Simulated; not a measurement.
# Quasiparticle gap of Ge5F2 (fluorine-terminated (110) film, 5 layers), part 3 of 3

Wanted: the gap of Ge5F2 (fluorine-terminated (110) film, 5 layers) with a many-body correction, and the time that it takes.

PBEsol, then G0W0 on it, plane waves, PAW. Known limits of the many-body steps: finite bands, screening cutoff and k mesh; no spin-orbit coupling in G0W0.

So far. Step 3 (The PBEsol band structure): Over mesh and path the gap is 0.550 eV, from k = Γ to k = (0.000, 0.100, 0.000). The least direct gap found is 0.565 eV, at k = Γ. The program's warnings for this run: xc potential rough in thin density. Step 4 (G0W0 on the 4×4×1 mesh): Over 6 of 9 irreducible mesh points the G0W0 gap is 1.140 eV, from k = Γ to k = (0.000, -0.500, 0.000). The PBEsol gap of this run on the mesh is 0.561 eV.

### 5. Spin-orbit coupling in PBEsol

This run has two-component orbitals with spin-orbit coupling.

This step: DFT, PBEsol with spin-orbit coupling, plane waves, PAW; PAW set soft_1.

Input file input.yaml:

```yaml
crystal:
  lattice:
    - [4.000810168, 0.0, 0.0]
    - [0.0, 5.658, 0.0]
    - [0.0, 0.0, 44.8]
  atoms:
    - { symbol: Ge, position: [0.0, 0.0034739222, 0.4107775823] }
    - { symbol: Ge, position: [0.0, 0.7500228169, 0.4553454924] }
    - { symbol: Ge, position: [0.5, 0.4999771831, 0.4553454924] }
    - { symbol: Ge, position: [0.5, 0.2465260778, 0.4107775823] }
    - { symbol: Ge, position: [0.0, 0.0002228646, 0.5] }
    - { symbol: Ge, position: [0.0, 0.7500228169, 0.5446545076] }
    - { symbol: Ge, position: [0.5, 0.4999771831, 0.5446545076] }
    - { symbol: Ge, position: [0.5, 0.2497771354, 0.5] }
    - { symbol: Ge, position: [0.0, 0.0034739222, 0.5892224177] }
    - { symbol: Ge, position: [0.5, 0.2465260778, 0.5892224177] }
    - { symbol: F, position: [0.0, 0.8185065345, 0.3796490739] }
    - { symbol: F, position: [0.5, 0.4314934655, 0.3796490739] }
    - { symbol: F, position: [0.0, 0.8185065345, 0.6203509261] }
    - { symbol: F, position: [0.5, 0.4314934655, 0.6203509261] }
  periodic: [true, true, false]
kpoints:
  mp_grid: { grid: [6, 4, 1] }
  band_path:
    path:
      - [0.0, 0.0, 0.0]
      - [0.5, 0.0, 0.0]
      - [0.5, 0.5, 0.0]
      - [0.0, 0.5, 0.0]
      - [0.0, 0.1, 0.0]
    npoints: 1
hamiltonian:
  xc: pbesol
  pseudopotentials: { kind: paw_fr, paw: { folder: soft_1 }, xc_functional: pbe }
scf:
  occupations: { method: fermi_dirac, width: 0.02 }
  n_extra_bands: 16
magnetization:
  noncollinear: true
  spin_orbit: true
output:
  eigenvalues: true
  forces: true
  stress: true
```

The run is started by

```bash
dft run input.yaml --threads 3 --pin off --max-ram 92160MiB --backend cuda --events-out ev --progress --plain --runs-dir out --devices 1 --max-vram 13GiB
```

Numbers of over 12 decimals in the logs are rounded to 6 here.

What it wrote:

```text
[...]
GPUs: using 1 of 1 available (devices: 1).
[...]
non-collinear run that drives no moment, with spin-orbit: no starting moment large enough to seed its density (crystal.atoms[].spin), no starting occupations that ask for one, no magnetisation constraint and no magnetic field, so the semilocal B_xc is pinned to zero
[...]
GPU FFT provider: cuFFT
GPU libraries: cuBLAS 13.8.2, cuFFT 12.4.0, cuSOLVER 12.3.4
Crystal: 14 atoms, lattice volume = 1014.119 Å³
Basis set: ecut = 420 eV, 19939 PW (Γ), exchange–correlation on 54×80×600 points (8 copies of the dense FFT grid, shifted against one another)
Bands: 184, of which v1, the nominal top of the filled ones, is band 168 counted from 1 (167 counted from 0)
Symmetry: 8 space group operations + 8 with time reversal
[...]
k-points: 12 of 24
Projection manifold: j_resolved (fully-relativistic pseudo-atomic orbitals)
[...]
GPU buffer pool allocated for 324000 grid points (all kernels)
[...]
SCF iter   1: F=—  HF=-45740.040513 eV  |F-HF|=—  |Δ(HF+E_count)|=         —  Δρ=3.46e-2  dr2=1.20e1  dr2_m=0.00e0 (ungated)  ethr=3.10e-3  |M|=0.00e0 ∫|m|=0.00e0 μB  |m|>n=0.0e0 m-floor=0.0e0 τ_xc=0.0e0  β_m=0.30  ⟨swp⟩=8.5  Hψ=7911  notcnv=0  defer=6
[...]
spin=Noncollinear: Resta preconditioning applied to the charge; magnetization (m_x, m_y, m_z) channels mix plain (no charge-response kernel on spin).
[...]
Internal energy: -45737.106680 eV  (E = F + TS)
E sigma→0 (E₀):  -45737.106680 eV
Entropy (-TS):   -0.000000 eV (-0.000 meV/atom)
Fermi energy:    -6.460913 eV
[...]
--- Forces (eV/Å), atoms counted from 1 ---
  atom   1  Ge    -0.00000000     0.00028423     0.00032437
  atom   2  Ge    -0.00000000    -0.00001730    -0.00131556
  atom   3  Ge     0.00000000     0.00001730    -0.00131556
  atom   4  Ge     0.00000000    -0.00028423     0.00032437
  atom   5  Ge    -0.00000000     0.00025360    -0.00000000
  atom   6  Ge    -0.00000000    -0.00001730     0.00131556
  atom   7  Ge     0.00000000     0.00001730     0.00131556
  atom   8  Ge     0.00000000    -0.00025360     0.00000000
  atom   9  Ge    -0.00000000     0.00028423    -0.00032437
  atom  10  Ge     0.00000000    -0.00028423    -0.00032437
  atom  11  F     -0.00000000    -0.00172460     0.00310475
  atom  12  F      0.00000000     0.00172460     0.00310475
  atom  13  F     -0.00000000    -0.00172460    -0.00310475
  atom  14  F      0.00000000     0.00172460    -0.00310475
  max |Σ_I F_I| component: 2.60e-18 eV/Å
--- 2D stress c σ (N/m, compression-positive) ---
        2.754013      -0.000000       0.000000
       -0.000000       0.865760       0.000000
        0.000000       0.000000       0.000000
  P = ½ c Tr σ = 1.8099 N/m
--- Band table (eV; the first three rows and the last of 12) ---
  k-point 0: bands = [... 164 lower, -7.0628, -7.0628, -6.7412, -6.7412, -6.1761, -6.1761, -5.8190, -5.8190, ... 12 higher]
  k-point 1: bands = [... 164 lower, -7.3663, -7.3663, -7.3144, -7.3144, -6.1249, -6.1249, -5.7385, -5.7385, ... 12 higher]
  k-point 2: bands = [... 164 lower, -7.6886, -7.6886, -7.5880, -7.5880, -6.1272, -6.1272, -6.0942, -6.0942, ... 12 higher]
  k-point 11: bands = [... 164 lower, -8.3386, -8.3386, -8.3386, -8.3386, -5.7717, -5.7717, -5.7717, -5.7717, ... 12 higher]
[key lines of the parts left out:]
SCF converged after 10 iterations
Magnetization: |M| = 0.0000 μB,  M = (+0.0000, +0.0000, +0.0000) μB
Free energy (F): -45737.106680 eV
```

Run time: 14 s. Hardware: 1 × NVIDIA H100 80GB HBM3 (shared by 6 runs) with 3 threads of AMD EPYC 7R13 (Zen 3), shared host; peak memory 1.8 GiB.

This step gave:

```yaml
gap: 0.5491 eV
valence_top_at: Γ
conduction_bottom_at: k = (0.000, 0.100, 0.000)
least_direct_gap: 0.5651 eV
cell_height: 44.8 Å
thickness_between_outer_atoms: 10.78 Å
ionisation_potential_top_face: 6.741 eV
electron_affinity_top_face: 6.192 eV
```

Over mesh and listed points the gap is 0.549 eV, from k = Γ to k = (0.000, 0.100, 0.000). The least direct gap found is 0.565 eV, at k = Γ. PBEsol+SOC against PBEsol: 0.549 − 0.550 = −0.001 eV, with the same mesh, set of files (read in its fully relativistic form for the spin-orbit run) and cutoff, and both edges at the same k points. The spin-orbit run sees mesh and listed points alone, so its gap is an upper bound: the coupling can move an edge off these points, and the change over the zone, its sign included where it is small, is not known.

### 6. Side by side

Each gap is the least one over the points named; times are wall times on shared hosts, not benchmarks. A G0W0 time includes the run's own self-consistent start. Runs with listed points see these and the mesh alone, so an edge that moves elsewhere is missed. Rows marked * are further runs, not shown as steps, whose inputs differ from the G0W0 step on the same start in the columns given; solver thresholds can differ too.

```tsv
level	mesh	files, cutoff	bands summed, screening	points	gap (eV)	valence top	conduction bottom	least direct gap (eV)	time
PBEsol	6×4×1	soft_1 PAW, 420 eV	-	mesh and path	0.550	Γ	(0.000, 0.100, 0.000)	0.565	12 s
PBEsol+SOC	6×4×1	soft_1 PAW, 420 eV	-	mesh and listed points	0.549	Γ	(0.000, 0.100, 0.000)	0.565	14 s
G0W0@PBEsol*	4×4×1	soft_1 PAW, 420 eV	688, 41 eV	all 9 irreducible mesh points	1.002	Γ	(0.000, 0.250, 0.000)	1.174	82 s
G0W0@PBEsol	4×4×1	soft_1 PAW, 420 eV	1579, 75 eV	6 of 9 irreducible mesh points	1.140	Γ	(0.000, -0.500, 0.000)	1.332	3 min
```

### 7. Results

| Item | Value |
| --- | --- |
| PBEsol gap over mesh and path | 0.550 eV, from k = Γ to k = (0.000, 0.100, 0.000) |
| G0W0@PBEsol gap over 6 of 9 irreducible mesh points | 1.140 eV, from k = Γ to k = (0.000, -0.500, 0.000) |
| PBEsol+SOC gap over mesh and listed points | 0.549 eV |
| GW settings | 4×4×1 mesh, 1495 empty bands, screening to 75 eV, PAW set soft_1 files |
| known limits | finite bands, screening cutoff and k mesh; no spin-orbit coupling in G0W0 |

Over 6 of 9 irreducible mesh points the G0W0 gap is 1.140 eV, from k = Γ to k = (0.000, -0.500, 0.000). The PBEsol gap of this run on the mesh is 0.561 eV. Other states bound it: the two that bound the G0W0 gap lie 0.609 eV apart in PBEsol, so state for state the correction is 1.140 − 0.609 = +0.531 eV, while gap against gap it is 1.140 − 0.561 = +0.579 eV. The valence state moves by −6.983 − (−6.728) = −0.255 eV and the conduction state by −5.843 − (−6.118) = +0.275 eV, on the run's own scale; how far single levels stand from their limit in bands is not shown. Over mesh and path, PBEsol puts the conduction bottom at k = (0.000, 0.100, 0.000), where no G0W0 correction was computed. The G0W0 gap over the whole zone is therefore not known from this run; at its settings it can only be equal to or under the 1.140 eV found, and no correction is carried over from another point. For the start itself the gap is 0.550 eV over mesh and path and 0.561 eV on the mesh of the G0W0 run, in runs that differ in mesh (6×4×1 and 4×4×1). From 688 bands and 41 eV to 1579 bands and 75 eV the gap moves by 1.140 − 1.002 = +0.138 eV; bands and screening cutoff rise together, so their parts are not told apart. The states that bound the gap change along the series, so no limit is drawn and it is not known. PBEsol+SOC against PBEsol: 0.549 − 0.550 = −0.001 eV, with the same mesh, set of files (read in its fully relativistic form for the spin-orbit run) and cutoff, and both edges at the same k points. The spin-orbit run sees mesh and listed points alone, so its gap is an upper bound: the coupling can move an edge off these points, and the change over the zone, its sign included where it is small, is not known. What spin-orbit coupling does to the G0W0 levels was not computed, so no sum with the G0W0 gap is formed. For the G0W0 step: the program's warnings for this run: eigensolver not converged. The program marks 1 of the 48 corrected levels as in doubt (Σc rises), neither edge state among them. The G0W0 runs are scalar-relativistic. No pair of G0W0 runs that differ in the mesh alone is shown (4×4×1 is a supercell whose nearest images lie 16 Å apart), so the error from the mesh is not known here. G0W0 is shown with one set of atomic data (soft_1 PAW), so the error from the files is not known here.

[Paths, hosts, dates, memory and timing lines, banners, echoed tables and standing remarks are left out of the program output.]

[Logs are printed without paths, hosts, clocks, repeated set-up lines and the standing remarks that a program may print on its own settings, such as how far it seeks lower states.]

[Runs of the session that timed out or met a known fault of the program may be left out.]

[Cells called generated may have been cut or substituted from an entry of the Crystallography Open Database or the Materials Project.]

[Hosts, paths, dates, database ids (printed as entryN), source tags and the programs' standing remarks are cut or masked in the printed files.]
